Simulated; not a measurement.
# From PBE to G0W0: BAs (honeycomb bilayer)

Aim: the quasiparticle gap of BAs (honeycomb bilayer), starting from PBE.

Main program and level: unnamed code; PBE, then G0W0 on it, plane waves, PAW.

### 1. Set-up

The cell holds 4 atoms: 2 B and 2 As. Its edges and angles: a = 3.372 Å, b = 3.372 Å, c = 30.500 Å, α = 90.0°, β = 90.0°, γ = 120.0°. Regions: layer 1 (BAs-hc), 2 atoms (1 B and 1 As); layer 2 (BAs-hc), 2 atoms (1 B and 1 As). Vacuum lies along c.

Structure file:

```cif
data_structure
_symmetry_space_group_name_H-M 'P 1'
_symmetry_Int_Tables_number 1
_cell_length_a 3.3724
_cell_length_b 3.3724
_cell_length_c 30.5000
_cell_angle_alpha 90.000
_cell_angle_beta 90.000
_cell_angle_gamma 120.000
_cell_volume 300.41
loop_
_atom_site_label
_atom_site_type_symbol
_atom_site_fract_x
_atom_site_fract_y
_atom_site_fract_z
_atom_site_occupancy
B1 B 0.33333 0.66667 0.44020 1
As2 As 0.66667 0.33333 0.44026 1
B3 B 0.33333 0.66667 0.55980 1
As4 As 0.00000 0.00000 0.55974 1
```

The structure was relaxed with PBE-D3(BJ). The runs that relaxed it are not among those shown. The Coulomb interaction is cut off across the vacuum.

### 2. The PBE band structure

Levels along a band path and on the mesh show where this functional puts the band edges.

This step: DFT, PBE, plane waves, PAW; PAW set soft_1.

File input.yaml:

```yaml
crystal:
  lattice:
    - [3.3724150749, 0.0, 0.0]
    - [-1.6862075375, 2.920597127, 0.0]
    - [0.0, 0.0, 30.5]
  atoms:
    - { symbol: B, position: [0.3333333333, 0.6666666667, 0.4401952518] }
    - { symbol: As, position: [0.6666666667, 0.3333333333, 0.4402614248] }
    - { symbol: B, position: [0.3333333333, 0.6666666667, 0.5598047482] }
    - { symbol: As, position: [0.0, 0.0, 0.5597385752] }
  periodic: [true, true, false]
kpoints:
  mp_grid: { grid: [6, 6, 1] }
  band_path:
    path:
      - [0, 0, 0]
      - [0.5, 0, 0]
      - [0.3333333333333, 0.3333333333333, 0]
      - [0, 0, 0]
    npoints: 10
hamiltonian:
  xc: pbe
  pseudopotentials: { kind: paw, paw: { folder: soft_1 } }
scf:
  occupations: { method: fermi_dirac, width: 0.02 }
  n_extra_bands: 5
output:
  eigenvalues: true
  write_density: true
  write_potential: true
  elf: true
  volumetric_format: npy
```

The run is started by

```sh
$ dft run input.yaml --threads 4 --pin off --max-ram 17510MiB --backend cpu --events-out ev --progress --plain --runs-dir out
```

Numbers of over 12 decimals in the logs are rounded to 6 here.

What it wrote:

```text
scf.n_extra_bands = 5 over 18 filled bands (N_el = 36.0): the run solves 23 bands
Engine: dft, aarch64-unknown-linux-gnu
Pseudopotentials: kind: paw
Pseudopotential: B, paw, valence charge 3, recommended cutoff 420 eV (normal), soft_1/B.paw
Pseudopotential: As, paw, valence charge 15, recommended cutoff 420 eV (normal), soft_1/As.paw
Functional definition: PBE
  parameter kappa = 0.804
  parameter beta = 0.066725
  exchange = pbe_x(kappa = kappa, mu = beta*pi^2/3)
  correlation = pbe_c(beta = beta)
Crystal: 4 atoms, lattice volume = 300.409 Å³
Basis set: ecut = 420 eV, 5897 PW (Γ)
Bands: 23, of which v1, the nominal top of the filled ones, is band 18 counted from 1 (17 counted from 0)
Symmetry: 12 space group operations
Space group: P-3m1 (ITA 164), of the structure as read, at distance tolerance 6.7e-5 Å
k-points: 7 of 36
Non-local potential: B, projectors of the file, l = 0: 2, l = 1: 2, l = 2: 1
Non-local potential: As, projectors of the file, l = 0: 2, l = 1: 2, l = 2: 3, l = 3: 1
PAW form: soft (Blöchl's): semilocal exchange-correlation on the pseudo side does not see the compensation charge
PAW one-centre angular grid: B, 110 points (default); XC on 64 Gauss nodes
PAW one-centre angular grid: As, 590 points (default); XC on 64 Gauss nodes
Initial density: superposition of atomic densities (neutral atoms: chi_scale 0, normalization atom)
Initial wavefunctions: pseudopotential atomic-orbital guess
Functional: x = pbe(κ = 0.804, μ = 0.219515), c = pbe(β = 0.066725)
SCF iter   1: F=—  HF=-10023.902885 eV  |F-HF|=—  |Δ(HF+E_count)|=         —  Δρ=3.28e-2  dr2=4.43e0  ethr=3.10e-3  ⟨swp⟩=12.3  Hψ=1099  notcnv=0
preconditioner: auto → LDOS  [metal: Δε(μ)=0.000 eV  Ē_g=10.395 eV  σ=0.020 eV  W_gap=0.00  n_scr=18 (ndim 8)  ℏωp=8.6 eV  f_vac=0.729  D(μ)=2.78/eV (n_scr^D=12)  β→1.0]
SCF iter   2: F=—  HF=-10023.726224 eV  |F-HF|=—  |Δ(HF+E_count)|=   1.77e-1  Δρ=2.88e-2  dr2=3.58e0  ethr=3.10e-3  ⟨swp⟩=5.4  Hψ=412  notcnv=0  defer=6
preconditioner: auto → Resta (q_TF=auto, 1.916 Å⁻¹)  ε∞=1.7  [insulator: Δε(μ)=1.331 eV  Ē_g=10.111 eV  σ=0.020 eV  W_gap=1.00  n_scr=18 (ndim 8)  ℏωp=8.6 eV  f_vac=0.738  D(μ)=0.00/eV (n_scr^D=0)  ε∞_Penn≈1.7  vacuum switching on, ρ_ref=7.4e-3 e/Å³  β→0.5]
SCF iter   3: F=—  HF=-10022.631964 eV  |F-HF|=—  |Δ(HF+E_count)|=    1.09e0  Δρ=5.77e-3  dr2=6.57e-2  ethr=3.10e-3  ⟨swp⟩=4.0  Hψ=365  notcnv=0  defer=7
SCF iter   4: F=—  HF=-10022.635521 eV  |F-HF|=—  |Δ(HF+E_count)|=   3.56e-3  Δρ=1.49e-3  dr2=9.44e-3  ethr=1.82e-4  ⟨swp⟩=4.7  Hψ=398  notcnv=0  defer=6
SCF iter   5: F=—  HF=-10022.631507 eV  |F-HF|=—  |Δ(HF+E_count)|=   4.01e-3  Δρ=5.27e-4  dr2=1.15e-3  ethr=2.62e-5  ⟨swp⟩=3.1  Hψ=333  notcnv=0  defer=6
SCF iter   6: F=—  HF=-10022.631262 eV  |F-HF|=—  |Δ(HF+E_count)|=   2.45e-4  Δρ=1.64e-4  dr2=1.50e-4  ethr=3.19e-6  ⟨swp⟩=3.0  Hψ=273  notcnv=0  defer=6
SCF iter   7: F=—  HF=-10022.631262 eV  |F-HF|=—  |Δ(HF+E_count)|=   4.70e-7  Δρ=7.44e-5  dr2=2.84e-5  ethr=4.17e-7  ⟨swp⟩=3.0  Hψ=256  notcnv=0  defer=6
SCF iter   8: F=—  HF=-10022.631261 eV  |F-HF|=—  |Δ(HF+E_count)|=   5.55e-7  Δρ=1.42e-5  dr2=4.30e-7  ethr=7.88e-8  ⟨swp⟩=2.9  Hψ=272  notcnv=0  defer=6
SCF iter   9: F=—  HF=-10022.631262 eV  |F-HF|=—  |Δ(HF+E_count)|=   4.13e-7  Δρ=6.13e-6  dr2=1.66e-7  ethr=2.78e-10  ⟨swp⟩=15.0  Hψ=905  notcnv=0
SCF iter  10: F=-10022.631262 eV  HF=-10022.631262 eV  |F-HF|=6.00e-11  |Δ(HF+E_count)|=   4.05e-8  Δρ=7.08e-7  dr2=1.89e-9  ethr=2.78e-10  ⟨swp⟩=3.4  Hψ=316  notcnv=0
SCF 1 converged in 10 iterations: F = -10022.631262 eV  dr2 = 1.89e-9
  greatest PAW one-centre occupation: 0.999 electrons in one spin orbital (limit 2), on the As atom at site 3 (counted from 0), in its partial waves of l = 2
NSCF: frozen V_eff on 31 k-points
WARN: The output density's exchange-correlation potential varies sharply where the density is thin. Do not read a vacuum level from v_tot or v_xc, or from such a field of the output density. On a cell that repeats whose density bears no net charge and no dipole along the vacuum's axis use v_es (v_loc + v_h of the components); under efield.dipole_correction with no amplitude use v_es + v_field, which holds any externa [...]
SCF converged after 10 iterations
Free energy (F): -10022.631262 eV
Harris-Foulkes:  -10022.631262 eV  (|F-HF|=6.00e-11)
Internal energy: -10022.631199 eV  (E = F + TS)
E sigma→0 (E₀):  -10022.631230 eV
Entropy (-TS):   -0.000063 eV (-0.016 meV/atom)
Fermi energy:    -4.846827 eV
--- Per-component energies (eV) ---
  E_band       = -984.592191
  E_kinetic    = 289.409961
  E_local      = -69729.922138  (includes V_loc(G=0)·N_el)
  E_nonlocal   = -768.127198
  E_hartree    = 34838.415134
  E_xc         = -203.837413
  E_vxc        = -221.233555  (∫ρ·V_xc dr)
  E_paw        = -4184.390268  (= ΣΔE_a)
  E_vpaw       = -231.544830  (= ΣTr[D̂ρ^β])
  E_aug_tail   = 0.000001  (compensation charges beyond the density's cutoff)
  E_ewald      = 29735.820722
  E_smearing   = -0.000063  (= −TS)
  E_closure    = -0.000000  (closes the sum)
  Σ components = -10022.631262   (vs F -10022.631262, Δ=0.00e0)
--- Band table (eV; the first three rows and the last of 7) ---
  k-point 0: bands = [... 14 lower, -6.4846, -6.4846, -6.4440, -6.4440, -1.2509 (-1.2510°), -1.0586 (-1.0588°), -1.0328 (-1.0328°), -0.5605, ... 1 higher]
  k-point 1: bands = [... 14 lower, -8.4304, -7.7692, -7.2101, -7.1264, -1.3570 (-1.3570°), -1.1307 (-1.1307°), -0.7029 (-0.7031°), -0.1143, ... 1 higher]
  k-point 2: bands = [... 14 lower, -8.2089, -8.1051, -7.8109, -6.6176, -2.2517, -2.1222, -1.8554, -1.2104, ... 1 higher]
  k-point 6: bands = [... 14 lower, -10.9728, -10.9728, -4.9865, -4.9865, -4.7210, -3.6626, 1.2281, 1.2281, ... 1 higher]
  ° read free of the cell's end (the report's vacuum.weakly_bound_levels)
```

Wall time 2.9 s (4 threads of Arm Neoverse V1, shared host); peak memory 0.61 GiB; 11 s of CPU time.

In the SCF lines HF is the Harris–Foulkes energy and dr2 the Hartree energy of the density residual, in eV; the loop may stop once dr2 is under the threshold and the program's other checks hold. Hψ counts applications of the Hamiltonian.

This step gave:

- filled bands: 18
- gap: 0.2655 eV
- valence top at: K
- conduction bottom at: K
- least direct gap: 0.2655 eV
- cell height: 30.50 Å
- thickness between outer atoms: 3.648 Å
- ionisation potential (top face): 4.986 eV
- electron affinity (top face): 4.721 eV

Over mesh and path the gap is 0.265 eV, direct, at k = (0.333, 0.333, 0.000). The program's warnings for this run: xc potential rough in thin density.

The electronic bands at the labelled points (eV, zero at the top of the highest nominally filled band):

| point | band 15 | band 16 | band 17 | band 18 | band 19 | band 20 | band 21 | band 22 |
| --- | --- | --- | --- | --- | --- | --- | --- | --- |
| Γ | -1.50 | -1.50 | -1.46 | -1.46 | 3.74 | 3.93 | 3.95 | 4.43 |
| halfway | -3.57 | -2.77 | -2.67 | -2.28 | 3.15 | 3.41 | 4.42 | 4.85 |
| M | -3.61 | -3.50 | -1.23 | -1.00 | 1.48 | 1.69 | 2.45 | 2.74 |
| halfway | -4.91 | -4.80 | -0.88 | -0.68 | 1.41 | 1.49 | 4.36 | 4.67 |
| K | -5.99 | -5.99 | 0.00 | 0.00 | 0.27 | 1.32 | 6.21 | 6.21 |
| halfway | -3.64 | -3.61 | -3.24 | -1.98 | 3.95 | 4.37 | 4.66 | 4.79 |
| Γ | -1.50 | -1.50 | -1.46 | -1.46 | 3.74 | 3.93 | 3.95 | 4.43 |

ELF in the ca plane at fractional y = 0.667, with atoms of B within 0.2 Å of it. It is the smooth field of the valence electrons, not physical close to the nuclei.

Values, 5 rows by 16 columns, each cell a mean:
```
0.00 0.00 0.00 0.00 0.00 0.02 0.24 0.51 0.52 0.25 0.25 0.52 0.51 0.24 0.02 0.00
0.00 0.00 0.00 0.00 0.00 0.02 0.23 0.61 0.66 0.26 0.26 0.66 0.61 0.23 0.02 0.00
0.00 0.00 0.00 0.00 0.00 0.02 0.21 0.55 0.51 0.27 0.26 0.51 0.54 0.21 0.02 0.00
0.00 0.00 0.00 0.00 0.00 0.02 0.21 0.42 0.30 0.26 0.26 0.31 0.42 0.21 0.02 0.00
0.00 0.00 0.00 0.00 0.00 0.02 0.22 0.65 0.72 0.27 0.27 0.71 0.65 0.22 0.02 0.00
```
Columns run along c (16.0 Å, from fractional 0.18 to 0.70 of the cell), rows up along a (3.4 Å). Atoms in or near the plane, at fractional coordinates: B at (0.44, 0.33), B at (0.56, 0.33).

Valence density in the ca plane at fractional y = 0.667, with atoms of B within 0.2 Å of it. It is the smooth field of the valence electrons, not physical close to the nuclei.

Ten even steps from '0' (0.00 e/Å³) to '9' (0.73 e/Å³), each cell a mean:
```
00000000000000000001356531000135653100000000
00000000000000000001356531000135653100000000
00000000000000000001356531000135653100000000
00000000000000000001368631000136863100000000
00000000000000000002489841000148984100000000
00000000000000000002476742000247674200000000
00000000000000000002488741000147884200000000
00000000000000000001479741000147974100000000
00000000000000000001367531000135763100000000
```
Columns run along c (16.0 Å, from fractional 0.18 to 0.70 of the cell), rows up along a (3.4 Å). Atoms in or near the plane, at fractional coordinates: B at (0.44, 0.33), B at (0.56, 0.33).

### 3. G0W0 on the 6×6×1 mesh

G0W0 replaces the xc potential by a self-energy built once from the orbitals of the start. Levels are corrected in the window of bands that the input names, at points of the mesh.

This step: G0W0 on PBE, plane waves, PAW; PAW set soft_1.

input.yaml, the sections that differ from step 2:

```yaml
kpoints:
  mp_grid: { grid: [6, 6, 1] }
scf:
  occupations: { method: fixed }
  convergence: { dr2_threshold: 1.0e-10 }
gw:
  n_empty_bands: 443
  ecut_chi: 75.0
  qp_bands: [v2, c2]
  qp_kpoints: band_edges
  screening: { model: contour_deformation }
# crystal, hamiltonian: as in step 2
# output: removed
```

What it wrote:

```text
[...]
Crystal: 4 atoms, lattice volume = 300.409 Å³
Basis set: ecut = 420 eV, 5897 PW (Γ)
Bands: 22, of which v1, the nominal top of the filled ones, is band 18 counted from 1 (17 counted from 0)
Symmetry: 12 space group operations
[...]
k-points: 7 of 36
[...]
SCF iter   1: F=—  HF=-10023.900137 eV  |F-HF|=—  |Δ(HF+E_count)|=         —  Δρ=3.27e-2  dr2=4.41e0  ethr=3.10e-3  ⟨swp⟩=6.4  Hψ=721  notcnv=0  defer=13
[...]
SCF iter  10: F=-10022.631253 eV  HF=-10022.631253 eV  |F-HF|=2.00e-11  |Δ(HF+E_count)|=  9.60e-10  Δρ=1.01e-7  dr2=2.56e-11  ethr=1.00e-12  ⟨swp⟩=12.9  Hψ=869  notcnv=0
SCF 1 converged in 10 iterations: F = -10022.631253 eV  dr2 = 2.56e-11
[...]
NSCF: frozen V_eff on 7 k-points
G₀W₀ screening: q 1/7
[... further progress lines ...]
SCF converged after 10 iterations
Free energy (F): -10022.631253 eV
[...]
Internal energy: -10022.631253 eV  (E = F + TS)
E sigma→0 (E₀):  -10022.631253 eV
Fermi energy:    -4.986431 eV
[...]
--- Band table (eV; the first three rows and the last of 7) ---
  k-point 0: bands = [... 14 lower, -6.4847, -6.4847, -6.4441, -6.4441, -1.2509 (-1.2510°), -1.0585 (-1.0587°), -1.0328, -0.5605]
  k-point 1: bands = [... 14 lower, -8.4304, -7.7691, -7.2101, -7.1264, -1.3570 (-1.3570°), -1.1307 (-1.1307°), -0.7029, -0.1143]
  k-point 2: bands = [... 14 lower, -8.2089, -8.1051, -7.8109, -6.6176, -2.2517, -2.1222, -1.8554, -1.2104]
  k-point 6: bands = [... 14 lower, -10.9728, -10.9728, -4.9864, -4.9864, -4.7211, -3.6627, 1.2281, 1.2281]
  ° read free of the cell's end (the report's vacuum.weakly_bound_levels)
--- G₀W₀: contour deformation, 8 samples at zero and on the imaginary axis and 2 off it, 36 q-points, 443 empty bands' worth ---
  eigenvalues of the whole cell's RPA ε∞ on this k-mesh (on a slab, of 1 + 4πα/V) = 1.1775, 164.5471, 164.5471; static W/v taken at q = 0 is 0.140611
  bands read: the sum over 461 bands ends inside a degenerate multiplet in 1 slot, whose members it reads at an even weight; the widest, k=6: bands 461 to 462 (counted from 1) at 1/2 each
  gw.qp_kpoints: band_edges: 5 of 7 stored k-points solved, in 1 pass; an edge of the gap read off the rows below is read off those points alone
    valence top: of the k-points left out ik 2 came nearest to being solved in a further pass, in band 18 (counted from 1, as in the quasiparticle table): it holds the edge there only if its correction is more favourable than any solved in that band by at least 1.631 eV; those differ by 0.045 eV
    conduction bottom: of the k-points left out ik 2 came nearest to being solved in a further pass, in band 19 (counted from 1, as in the quasiparticle table): it holds the edge there only if its correction is more favourable than any solved in that band by at least 2.469 eV; those differ by 0.301 eV
  `?` marks the rows in doubt; gw_qp.tsv's column doubts and the gw_qp event give each row's grounds
    ik  band        ε_KS         Σx   Σc(E_QP)       V_xc       Z   E_QP_lin       E_QP  E_QP is
     0    17     -6.4441   -17.6961     2.1562   -15.3857  0.6156    -6.6027    -6.5983  root
     0    18     -6.4441   -17.6961     2.1562   -15.3857  0.6156    -6.6027    -6.5983  root
     0    19     -1.2509    -6.0578    -3.8736   -10.0218  0.6327    -1.1592    -1.1606  root
     0    20     -1.0585    -6.2938    -3.9132   -10.3992  0.6418    -0.8604    -0.8664  root
     1    17     -7.2101   -17.5133     2.3920   -14.9521  0.5987    -7.3868    -7.3793  root ?
     1    18     -7.1264   -17.5807     2.3547   -15.0550  0.6073    -7.3030    -7.2975  root
     1    19     -1.3570    -8.7885    -4.7524   -13.8578  0.6115    -1.0180    -1.0400  root
     1    20     -1.1307    -9.0596    -4.8840   -14.2753  0.5927    -0.7759    -0.7989  root ?
     3    17     -6.2141   -13.1181     1.3432   -11.6284  0.5869    -6.3619    -6.3606  root ?
     3    18     -5.9827   -13.8198     1.4886   -12.1442  0.6009    -6.1777    -6.1696  root
     3    19     -3.5046    -7.1666    -3.7887   -10.9935  0.6117    -3.4663    -3.4664  root
     3    20     -3.2944    -8.3247    -3.5369   -11.8830  0.6135    -3.2715    -3.2730  root
     5    17     -6.6104   -13.2110     1.6071   -11.4235  0.5624    -6.7784    -6.7909  root ?
     5    18     -5.7012   -13.6753     1.1982   -12.3192  0.6092    -5.8638    -5.8591  root
     5    19     -3.3336    -7.7317    -3.6929   -11.4646  0.6100    -3.2933    -3.2935  root
     5    20     -2.7409    -7.9893    -4.0268   -12.0752  0.5864    -2.6816    -2.6820  root ?
     6    17     -4.9864   -13.6723     0.8197   -12.7103  0.6125    -5.1331    -5.1287  root
     6    18     -4.9864   -13.6723     0.8197   -12.7103  0.6125    -5.1331    -5.1287  root
     6    19     -4.7211    -7.7756    -3.0553   -10.8466  0.6203    -4.7054    -4.7054  root
     6    20     -3.6627    -7.7163    -3.7330   -11.5295  0.7244    -3.5924    -3.5825  root
```

Run time: 2.4 min. Hardware: 4 threads; peak memory 2.6 GiB.

This step gave:

| Item | Value |
| --- | --- |
| bands summed | 461 |
| plane waves in the screening matrix | 469 |
| q-points in the mesh | 36 |
| G0W0 gap over the corrected points | 0.4233 eV |
| k of the valence top | 0.3333, 0.3333, 0 |
| k of the conduction bottom | 0.3333, 0.3333, 0 |
| starting gap on the mesh | 0.2653 eV |
| Z at the valence top | 0.6125 |
| Z at the conduction bottom | 0.6203 |
| least direct G0W0 gap over the corrected points | 0.4233 eV |

Over 5 of 7 irreducible mesh points the G0W0 gap is 0.423 eV, direct, at k = (0.333, 0.333, 0.000). The PBE gap of this run on the mesh is 0.265 eV. The two states that bound the G0W0 gap lie that far apart at the start, so the correction of the gap is 0.423 − 0.265 = +0.158 eV. The start of this run differs from the step before in occupations. The program marks 5 of the 20 corrected levels as in doubt (Z under floor), neither edge state among them.

Labels follow the order of the start: v1 is the top filled band, c1 the lowest empty one; levels that stay degenerate share a row, the window can cut a multiplet, doubted levels are not marked in this list, bands outside the window were not corrected, and the list may be a part of the corrected levels. Levels before and after the correction, in eV, zero at the valence-band top of each column:

|  | conduction bottom | valence top |
| --- | --- | --- |
| Kohn-Sham | 0.27 | 0.00 |
| G0W0 | 0.42 | 0.00 |

|  | level | occupation | energy (eV) |
| --- | --- | --- | --- |
| Kohn-Sham | (0.333 0.333 0) v2-v1 | 2 | 0.000 |
| Kohn-Sham | (0.333 0.333 0) c1 | 0 | 0.265 |
| Kohn-Sham | (0.333 0.333 0) c2 | 0 | 1.324 |
| G0W0 | (0.333 0.333 0) v2-v1 | 2 | 0.000 |
| G0W0 | (0.333 0.333 0) c1 | 0 | 0.423 |
| G0W0 | (0.333 0.333 0) c2 | 0 | 1.546 |

The parts of the quasiparticle energy for the two states that bound the G0W0 gap, in eV on the run's own scale (QP = start + Σx + Σc − Vxc, with Σc at the quasiparticle energy):

| edge | k | band | start | Σx | Σc | Vxc | Z | QP |
| --- | --- | --- | --- | --- | --- | --- | --- | --- |
| valence top | (0.333, 0.333, 0.000) | 17 | −4.986 | −13.672 | 0.820 | −12.710 | 0.613 | −5.129 |
| conduction bottom | (0.333, 0.333, 0.000) | 19 | −4.721 | −7.776 | −3.055 | −10.847 | 0.620 | −4.705 |

(Continued in part 2 of 2.)

[Paths, hosts, dates, memory and timing lines, banners, echoed tables and standing remarks are left out of the program output.]

[Logs are printed without paths, hosts, clocks, repeated set-up lines and the standing remarks that a program may print on its own settings, such as how far it seeks lower states.]

[Runs of the session that timed out or met a known fault of the program may be left out.]

[Cells called generated may have been cut or substituted from an entry of the Crystallography Open Database or the Materials Project.]

[Hosts, paths, dates, database ids (printed as entryN), source tags and the programs' standing remarks are cut or masked in the printed files.]
